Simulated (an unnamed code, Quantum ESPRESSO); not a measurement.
# Complex bands of AlP, zinc blende type, lattice constant set to 5.234 Å, part 2 of 3

How good a tunnel barrier is AlP, zinc blende type, lattice constant set to 5.234 Å?

Quantum ESPRESSO 7.5; plane-wave DFT, PBE, SG15 norm-conserving pseudopotentials; cross-check by the unnamed code with PAW datasets.

So far. Step 2 (SCF with pw.x): The run needed 10 iterations to bring the estimated error under 1e-09 Ry.

The structure was built from a prototype and need not be the compound's stable phase.

## Step 3: Complex band structure

Level of this step: complex band structure by pwcond; plane-wave DFT, PBE, SG15 norm-conserving pseudopotentials (Quantum ESPRESSO).

ikind = 0 solves one period of the crystal for all kz, real and complex, at each energy and k across. ewind and epsproj trim the two-dimensional plane-wave basis; nz1 sets the subslabs.

File cbs.in:

```
&inputcond
  outdir = './out'
  prefixl = 'scf'
  band_file = 'cbs'
  ikind = 0
  ewind = 4.0
  epsproj = 1e-05
  nz1 = 7
  energy0 = 4.48
  denergy = -0.16
/
4
  0.00000000 0.00000000 1.00000000
  0.50000000 0.00000000 1.00000000
  0.50000000 0.50000000 1.00000000
  0.25000000 0.00000000 1.00000000
41
```

Run with:

```sh
$ OMP_NUM_THREADS=1 mpirun -n 2 pwcond.x -in cbs.in > cbs.out
```

The log of the run:

```text
[banner, memory and clock lines left out]
Program PWCOND v.7.5 starts

          URL

     ./out/scf.save/

     IMPORTANT: XC functional enforced from input :
     Exchange-correlation= PBE
                           (   1   4   3   4   0   0   0)
     Any further DFT definition will be discarded
     Please, verify this is what you really want

     Reading collected, re-writing distributed wavefunctions

===== INPUT FILE containing the left lead =====

     GEOMETRY:

     lattice parameter (alat)  =       6.9939  a.u.
     the volume                =     483.8021 (a.u.)^3
     the cross section         =      48.9142 (a.u.)^2
     l of the unit cell        =       1.4142 (alat)
     number of atoms/cell      =            4
     number of atomic types    =            2

     crystal axes: (cart. coord. in units of alat)
               a(1) = (  1.0000  0.0000  0.0000 )
               a(2) = (  0.0000  1.0000  0.0000 )
               a(3) = (  0.0000  0.0000  1.4142 )

   Cartesian axes

     site n.     atom                  positions (alat units)
          1        Al     tau(  1)=(  0.0000  0.0000  1.4142  )
          2        P      tau(  2)=(  0.5000  0.0000  0.3536  )
          3        Al     tau(  3)=(  0.5000  0.5000  0.7071  )
          4        P      tau(  4)=(  0.0000  0.5000  1.0607  )

     nr1s                      =           36
     nr2s                      =           36
     nr3s                      =           50
     nr1sx                     =           36
     nr2sx                     =           36
     nr3sx                     =           50
     nr1                       =           36
     nr2                       =           36
     nr3                       =           50
     nr1x                      =           36
     nr2x                      =           36
     nr3x                      =           50

 _______________________________
  Radii of nonlocal spheres:

     type       ibeta     ang. mom.          radius (alat units)
       Al         1         0                    0.1773
       Al         2         0                    0.1716
       Al         3         1                    0.3217
       Al         4         1                    0.3331
       P          1         0                    0.3474
       P          2         0                    0.3560
       P          3         1                    0.2459
       P          4         1                    0.2388
----- General information -----

----- Complex band structure calculation -----

     nrx                       =           36
     nry                       =           36
     nz1                       =            7

     energy0               =         4.5E+00
     denergy               =        -1.6E-01
     nenergy               =         41
     ecut2d                =         6.0E+01
     ewind                 =         4.0E+00
     epsproj               =         1.0E-05

     number of k_|| points=    4
                       cryst. coord.
        k(    1) = (   0.0000000   0.0000000), wk =   0.2500000
        k(    2) = (   0.5000000   0.0000000), wk =   0.2500000
        k(    3) = (   0.5000000   0.5000000), wk =   0.2500000
        k(    4) = (   0.2500000   0.0000000), wk =   0.2500000
----- Information about left lead -----

     nocros                   =           10
     noins                    =           22
     norb                     =           42
     norbf                    =           42
     nrz                      =           50

      iorb      type   ibeta   ang. mom.   m       position (alat)
        1        2       2        0        1   taunew(   1)=(  0.0000  0.5000 -0.3536)
        2        1       1        0        1   taunew(   2)=(  0.0000  0.0000  0.0000)
        3        1       2        0        1   taunew(   3)=(  0.0000  0.0000  0.0000)
        4        1       3        1        1   taunew(   4)=(  0.0000  0.0000  0.0000)
        5        1       3        1        2   taunew(   5)=(  0.0000  0.0000  0.0000)
        6        1       3        1        3   taunew(   6)=(  0.0000  0.0000  0.0000)
        7        1       4        1        1   taunew(   7)=(  0.0000  0.0000  0.0000)
        8        1       4        1        2   taunew(   8)=(  0.0000  0.0000  0.0000)
        9        1       4        1        3   taunew(   9)=(  0.0000  0.0000  0.0000)
       10        2       2        0        1   taunew(  10)=(  0.5000  0.0000  0.3536)
       11        2       1        0        1   taunew(  11)=(  0.5000  0.0000  0.3536)
       12        2       3        1        1   taunew(  12)=(  0.5000  0.0000  0.3536)
       13        2       3        1        2   taunew(  13)=(  0.5000  0.0000  0.3536)
       14        2       3        1        3   taunew(  14)=(  0.5000  0.0000  0.3536)
       15        2       4        1        1   taunew(  15)=(  0.5000  0.0000  0.3536)
       16        2       4        1        2   taunew(  16)=(  0.5000  0.0000  0.3536)
       17        2       4        1        3   taunew(  17)=(  0.5000  0.0000  0.3536)
       18        1       1        0        1   taunew(  18)=(  0.5000  0.5000  0.7071)
       19        1       2        0        1   taunew(  19)=(  0.5000  0.5000  0.7071)
       20        1       3        1        1   taunew(  20)=(  0.5000  0.5000  0.7071)
       21        1       3        1        2   taunew(  21)=(  0.5000  0.5000  0.7071)
       22        1       3        1        3   taunew(  22)=(  0.5000  0.5000  0.7071)
       23        1       4        1        1   taunew(  23)=(  0.5000  0.5000  0.7071)
       24        1       4        1        2   taunew(  24)=(  0.5000  0.5000  0.7071)
       25        1       4        1        3   taunew(  25)=(  0.5000  0.5000  0.7071)
       26        2       1        0        1   taunew(  26)=(  0.0000  0.5000  1.0607)
       27        2       3        1        1   taunew(  27)=(  0.0000  0.5000  1.0607)
       28        2       3        1        2   taunew(  28)=(  0.0000  0.5000  1.0607)
       29        2       3        1        3   taunew(  29)=(  0.0000  0.5000  1.0607)
       30        2       4        1        1   taunew(  30)=(  0.0000  0.5000  1.0607)
       31        2       4        1        2   taunew(  31)=(  0.0000  0.5000  1.0607)
       32        2       4        1        3   taunew(  32)=(  0.0000  0.5000  1.0607)
       33        2       2        0        1   taunew(  33)=(  0.0000  0.5000  1.0607)
       34        1       1        0        1   taunew(  34)=(  0.0000  0.0000  1.4142)
       35        1       2        0        1   taunew(  35)=(  0.0000  0.0000  1.4142)
       36        1       3        1        1   taunew(  36)=(  0.0000  0.0000  1.4142)
       37        1       3        1        2   taunew(  37)=(  0.0000  0.0000  1.4142)
       38        1       3        1        3   taunew(  38)=(  0.0000  0.0000  1.4142)
       39        1       4        1        1   taunew(  39)=(  0.0000  0.0000  1.4142)
       40        1       4        1        2   taunew(  40)=(  0.0000  0.0000  1.4142)
       41        1       4        1        3   taunew(  41)=(  0.0000  0.0000  1.4142)
       42        2       2        0        1   taunew(  42)=(  0.5000  0.0000  1.7678)
    k slab    z(k)  z(k+1)     crossing(iorb=1,norb)
    1   0.0000 0.0283 0.0283   111111111110000000000000000000000000000000
    2   0.0283 0.0566 0.0283   011111111110000000000000000000000000000000
    3   0.0566 0.0849 0.0283   011111111110000000000000000000000000000000
    4   0.0849 0.1131 0.0283   011111111111110000000000000000000000000000
    5   0.1131 0.1414 0.0283   011111111111111110000000000000000000000000
    6   0.1414 0.1697 0.0283   011111111111111110000000000000000000000000
    7   0.1697 0.1980 0.0283   011111111111111110000000000000000000000000
    8   0.1980 0.2263 0.0283   000111111111111110000000000000000000000000
    9   0.2263 0.2546 0.0283   000111111111111110000000000000000000000000
   10   0.2546 0.2828 0.0283   000111111111111110000000000000000000000000
   11   0.2828 0.3111 0.0283   000111111111111110000000000000000000000000
   12   0.3111 0.3394 0.0283   000111111111111110000000000000000000000000
   13   0.3394 0.3677 0.0283   000000000111111110000000000000000000000000
   14   0.3677 0.3960 0.0283   000000000111111110011111100000000000000000
   15   0.3960 0.4243 0.0283   000000000111111110011111100000000000000000
   16   0.4243 0.4525 0.0283   000000000111111110011111100000000000000000
   17   0.4525 0.4808 0.0283   000000000111111110011111100000000000000000
   18   0.4808 0.5091 0.0283   000000000111111110011111100000000000000000
   19   0.5091 0.5374 0.0283   000000000111111111111111100000000000000000
   20   0.5374 0.5657 0.0283   000000000111111111111111100000000000000000
   21   0.5657 0.5940 0.0283   000000000111111111111111100000000000000000
   22   0.5940 0.6223 0.0283   000000000111110001111111100000000000000000
   23   0.6223 0.6505 0.0283   000000000110000001111111100000000000000000
   24   0.6505 0.6788 0.0283   000000000110000001111111100000000000000000
   25   0.6788 0.7071 0.0283   000000000110000001111111100000001000000000
   26   0.7071 0.7354 0.0283   000000000100000001111111110000001000000000
   27   0.7354 0.7637 0.0283   000000000000000001111111110000001000000000
   28   0.7637 0.7920 0.0283   000000000000000001111111110000001000000000
   29   0.7920 0.8202 0.0283   000000000000000001111111111110001000000000
   30   0.8202 0.8485 0.0283   000000000000000001111111111111111000000000
   31   0.8485 0.8768 0.0283   000000000000000001111111111111111000000000
   32   0.8768 0.9051 0.0283   000000000000000001111111111111111000000000
   33   0.9051 0.9334 0.0283   000000000000000000011111111111111000000000
   34   0.9334 0.9617 0.0283   000000000000000000011111111111111000000000
   35   0.9617 0.9899 0.0283   000000000000000000011111111111111000000000
   36   0.9899 1.0182 0.0283   000000000000000000011111111111111000000000
   37   1.0182 1.0465 0.0283   000000000000000000011111111111111000000000
   38   1.0465 1.0748 0.0283   000000000000000000000000011111111000000000
   39   1.0748 1.1031 0.0283   000000000000000000000000011111111001111110
   40   1.1031 1.1314 0.0283   000000000000000000000000011111111001111110
   41   1.1314 1.1597 0.0283   000000000000000000000000011111111001111110
   42   1.1597 1.1879 0.0283   000000000000000000000000011111111001111110
   43   1.1879 1.2162 0.0283   000000000000000000000000011111111001111110
   44   1.2162 1.2445 0.0283   000000000000000000000000011111111111111110
   45   1.2445 1.2728 0.0283   000000000000000000000000011111111111111110
   46   1.2728 1.3011 0.0283   000000000000000000000000011111111111111110
   47   1.3011 1.3294 0.0283   000000000000000000000000011110001111111110
   48   1.3294 1.3576 0.0283   000000000000000000000000010000001111111110
   49   1.3576 1.3859 0.0283   000000000000000000000000010000001111111110
   50   1.3859 1.4142 0.0283   000000000000000000000000010000001111111111
 ngper, shell number =          241          35
 ngper, n2d =          241         241
---  E-Ef =    4.4800000  k =    0.0000000   0.0000000
---  ie =          1  ik =          1
 Nchannels of the left tip =            3
 Right moving states:
   k1(2pi/a)   k2(2pi/a)   E-Ef (eV)
   0.0643128   0.0000000   4.4800000
  -0.1441200   0.0000000   4.4800000
  -0.4572506  -0.0000000   4.4800000
 Left moving states:
   k1(2pi/a)   k2(2pi/a)   E-Ef (eV)
  -0.0643128   0.0000000   4.4800000
   0.1441199   0.0000000   4.4800000
   0.4572506   0.0000000   4.4800000

---  E-Ef =    4.3200000  k =    0.0000000   0.0000000
---  ie =          2  ik =          1
 Nchannels of the left tip =            2
 Right moving states:
   k1(2pi/a)   k2(2pi/a)   E-Ef (eV)
  -0.1903162   0.0000000   4.3200000
  -0.4782038   0.0000000   4.3200000
 Left moving states:
   k1(2pi/a)   k2(2pi/a)   E-Ef (eV)
   0.1903162   0.0000000   4.3200000
   0.4782038   0.0000000   4.3200000
[... further energies and points left out ...]
---  E-Ef =   -1.7600000  k =    0.2500000   0.0000000
---  ie =         40  ik =          4
 Nchannels of the left tip =            2
 Right moving states:
   k1(2pi/a)   k2(2pi/a)   E-Ef (eV)
   0.2482517  -0.0000000  -1.7600000
   0.4346009  -0.0000000  -1.7600000
 Left moving states:
   k1(2pi/a)   k2(2pi/a)   E-Ef (eV)
  -0.2482517  -0.0000000  -1.7600000
  -0.4346009  -0.0000000  -1.7600000

---  E-Ef =   -1.9200000  k =    0.2500000   0.0000000
---  ie =         41  ik =          4
 Nchannels of the left tip =            2
 Right moving states:
   k1(2pi/a)   k2(2pi/a)   E-Ef (eV)
   0.1153890  -0.0000000  -1.9200000
   0.4112132  -0.0000000  -1.9200000
 Left moving states:
   k1(2pi/a)   k2(2pi/a)   E-Ef (eV)
  -0.1153890  -0.0000000  -1.9200000
  -0.4112132  -0.0000000  -1.9200000

Note: The following floating-point exceptions are signalling: IEEE_UNDERFLOW_FLAG
Note: The following floating-point exceptions are signalling: IEEE_UNDERFLOW_FLAG
```

Numbers from this step:

| Item | Value |
| --- | --- |
| peak of the smallest κ at the zone centre | 0.214 Å⁻¹ |
| energy of the peak at the zone centre | 0.96 eV |
| peak of the smallest κ at (1/2, 0) | 0.254 Å⁻¹ |
| peak of the smallest κ at (1/4, 0) | 0.275 Å⁻¹ |

K across = (0, 0) in the cell's reciprocal vectors; values within 0.0025 1/Å of each other count once, columns are sorted by size at each energy, a dash where no further value was kept. Table of Im kz of the slowest decaying states by energy, zero at the highest filled level of the SCF mesh:

```tsv
energy (eV)	decay 1 (Å⁻¹)	decay 2 (Å⁻¹)	decay 3 (Å⁻¹)
-1.92	0.749	1.08	1.73
-1.76	0.729	1.06	1.72
-1.44	0.689	1.02	1.69
-1.28	0.668	0.998	1.68
-0.96	0.625	0.954	1.65
-0.80	0.602	0.931	1.64
-0.64	0.579	0.907	1.63
-0.32	0.53	0.857	1.60
-0.16	0.504	0.831	1.59
0.00	0.009	0.476	0.804
0.32	0.137	0.195	0.415
0.48	0.163	0.232	0.381
0.80	0.201	0.281	0.3
0.96	0.214	0.248	0.299
1.12	0.182	0.225	0.313
1.44	0.241	0.333	0.5
1.60	0.246	0.34	0.455
1.76	0.25	0.344	0.406
2.08	0.254	0.286	0.348
2.24	0.205	0.253	0.348
2.56	0.249	0.343	1.33
2.72	0.245	0.338	1.32
2.88	0.239	0.331	1.3
3.20	0.223	0.314	1.27
3.36	0.212	0.303	1.25
3.52	0.2	0.29	1.23
3.84	0.166	0.257	1.20
4.00	0.142	0.236	1.18
4.32	0.061	0.182	1.14
4.48	0.144	1.12	1.32
```

K across = (0, 0) in the cell's reciprocal vectors. Re kz of states that move upwards against energy, zero at the highest filled level of the SCF mesh:

```tsv
energy (eV)	channel 1 (Å⁻¹)	channel 2 (Å⁻¹)	channel 3 (Å⁻¹)
-1.92	-0.436	0.423	0.423
-1.60	-0.385	0.555	0.555
-1.28	-0.534	-0.534	-0.333
-0.96	-0.431	-0.431	-0.278
-0.64	-0.330	-0.330	-0.219
-0.32	-0.219	-0.219	-0.148
-0.16	-0.150	-0.150	-0.103
0.00	-	-	-
0.16	-	-	-
0.48	-	-	-
0.80	-	-	-
1.12	-	-	-
1.44	0.162	-	-
1.76	0.298	-	-
2.08	0.397	-	-
2.40	0.483	-	-
2.72	0.265	0.564	-
2.88	-0.597	0.325	-
3.20	-0.519	0.415	-
3.52	-0.441	0.486	-
3.84	-0.361	0.547	-
4.16	-0.600	-0.276	-
4.48	-0.549	-0.173	0.0772
```

K across = (1/2, 0) in the cell's reciprocal vectors; values within 0.0025 1/Å of each other count once, columns are sorted by size at each energy, a dash where no further value was kept. The Im kz of the slowest decaying states by energy, zero at the highest filled level of the SCF mesh:

```tsv
energy (eV)	decay 1 (Å⁻¹)	decay 2 (Å⁻¹)	decay 3 (Å⁻¹)
-1.92	0.806	1.22	2.04
-1.76	0.759	1.20	2.03
-1.44	0.642	1.17	2.01
-1.28	0.56	1.15	2.00
-0.96	0.156	1.11	1.97
-0.80	0.052	0.232	1.09
-0.64	0.11	0.418	1.07
-0.32	0.168	0.544	1.03
-0.16	0.188	0.575	1.01
0.00	0.204	0.596	0.995
0.32	0.227	0.621	0.954
0.48	0.236	0.627	0.933
0.80	0.248	0.632	0.89
0.96	0.251	0.631	0.867
1.12	0.253	0.628	0.844
1.44	0.253	0.618	0.797
1.60	0.251	0.611	0.772
1.76	0.247	0.603	0.746
2.08	0.234	0.582	0.693
2.24	0.225	0.57	0.664
2.56	0.199	0.543	0.603
2.72	0.181	0.528	0.57
2.88	0.158	0.512	0.535
3.20	0.079	0.454	0.475
3.36	0.405	0.454	1.64
3.52	0.348	0.431	1.63
3.84	0.145	0.38	1.60
4.00	0.067	0.35	1.58
4.32	0.138	0.279	1.55
4.48	0.131	0.233	1.54
```

K across = (1/2, 1/2) in the cell's reciprocal vectors; values within 0.0025 1/Å of each other count once, columns are sorted by size at each energy, a dash where no further value was kept. Table of Im kz of the slowest decaying states by energy, zero at the highest filled level of the SCF mesh:

```tsv
energy (eV)	decay 1 (Å⁻¹)	decay 2 (Å⁻¹)	decay 3 (Å⁻¹)
-1.92	0.199	0.204	2.09
-1.76	0.224	2.08	2.18
-1.44	0.252	0.258	2.06
-1.28	0.259	0.27	2.05
-0.96	0.267	0.288	2.02
-0.80	0.268	0.293	2.01
-0.64	0.266	0.297	2.00
-0.32	0.258	0.301	1.98
-0.16	0.251	0.3	1.97
0.00	0.243	0.299	1.95
0.32	0.22	0.292	1.93
0.48	0.205	0.286	1.92
0.80	0.166	0.272	1.90
0.96	0.139	0.263	1.88
1.12	0.103	0.252	1.87
1.44	0.226	1.85	2.00
1.60	0.209	1.83	1.99
1.76	0.19	1.82	1.98
2.08	0.139	1.79	1.97
2.24	0.102	1.78	1.96
2.56	1.76	1.94	2.04
2.72	1.74	1.93	2.03
2.88	1.73	1.92	2.01
3.20	1.70	1.89	1.99
3.36	1.69	1.88	1.89
3.52	1.68	1.87	1.87
3.84	1.65	1.85	1.85
4.00	1.64	1.84	1.84
4.32	1.61	1.81	1.82
4.48	0.055	1.59	1.80
```

K across = (1/4, 0) in the cell's reciprocal vectors; values within 0.0025 1/Å of each other count once, columns are sorted by size at each energy, a dash where no further value was kept. Im kz of the slowest decaying states against energy, zero at the highest filled level of the SCF mesh:

```tsv
energy (eV)	decay 1 (Å⁻¹)	decay 2 (Å⁻¹)	decay 3 (Å⁻¹)
-1.92	0.097	0.966	1.37
-1.60	0.102	0.925	1.33
-1.28	0.065	0.883	1.30
-0.96	0.84	1.26	1.39
-0.64	0.795	1.22	1.35
-0.32	0.11	0.748	1.18
-0.16	0.15	0.724	1.16
0.00	0.178	0.182	0.699
0.16	0.2	0.255	0.673
0.48	0.232	0.349	0.62
0.80	0.253	0.411	0.562
1.12	0.267	0.458	0.498
1.44	0.273	0.425	0.496
1.76	0.274	0.338	0.529
2.08	0.217	0.269	0.564
2.40	0.258	0.624	0.698
2.72	0.24	0.636	0.92
2.88	0.228	0.622	0.893
3.20	0.196	0.591	0.836
3.52	0.142	0.556	0.775
3.84	0.515	0.706	0.945
4.16	0.106	0.468	0.63
4.48	0.118	0.411	0.541
```

[end of part 2 of 3]

[Logs are printed without paths, hosts, clocks, repeated set-up lines and the standing remarks that a program may print on its own settings, such as how far it seeks lower states.]

[Hosts, paths, dates, database ids (printed as entryN), source tags and the programs' standing remarks are cut or masked in the printed files.]

[Maps of the electrostatic potential energy from the unnamed code leave out the sawtooth potential of an applied field or a dipole correction, so their vacuum need not be flat; planar profiles and work functions include it.]
